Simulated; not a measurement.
Entries from a set of simulations; values are calculated unless marked as measured.

**Relaxing CaS/ZrS superlattice along [001] (32 atoms)**

The cell holds 32 atoms: 8 Ca, 16 S and 8 Zr. Its edges and angles: a = 3.798 Å, b = 3.912 Å, c = 43.871 Å, α = 91.6°, β = 90.0°, γ = 90.0°. It derives from CaS and ZrS. rock-salt lattice with in-plane constant 5.25 A; 4 periods of CaS and 4 of ZrS along [001], 1 x 1 in-plane cells; the two parts stretched along z by 1.1474 and 1.0, displaced by a Gaussian of 0.02 A; then relaxed. Regions: CaS, 16 atoms (8 Ca and 8 S); ZrS, 16 atoms (8 Zr and 8 S). The structure's axis is c.

```yaml
method: Kohn-Sham DFT, PBE, PAW (set soft_2), plane waves
program: unnamed code
settings_of_one_run: cutoff 420 eV, 4×4×1 k-mesh, Fermi-Dirac occupations, smearing width 0.025 eV
cost: 2 runs, 5.8 min in all on 4 threads of Intel Xeon 6975P-C (Granite Rapids), shared host (the runs of this entry)
notes: 10 levels are partly filled, by over 2 % (on the run’s k-points): no clear gap opens at this level. Levels of broken or missing bonds inside a gap of the host would look the same. The host structure and its lattice constant were typed by rule, without a check against the phase diagram.
energy_change_in_the_relaxation: -78.82 meV/atom
r_m_s_displacement: 0.288 Å
largest_displacement: 0.431 Å
free_energy_per_atom: -1952.9633 eV/atom
density: 3.984 g/cm³
pressure: -0.01329 GPa
r_m_s_force_component: 0.00402 eV/Å
wall_time_of_the_2_dft_runs: 5.8 min
```

Relaxation lowers the energy by 78.8 meV/atom and moves atoms by 0.29 Å r.m.s. Displacements are taken in the final cell, so they leave out its strain. By the final cutoffs no bond was broken or made. The cell grew by 4.8 % in volume.

[Logs are printed without paths, hosts, clocks, repeated set-up lines and the standing remarks that a program may print on its own settings, such as how far it seeks lower states.]

[Hosts, paths, dates, database ids (printed as entryN), source tags and the programs' standing remarks are cut or masked in the printed files.]
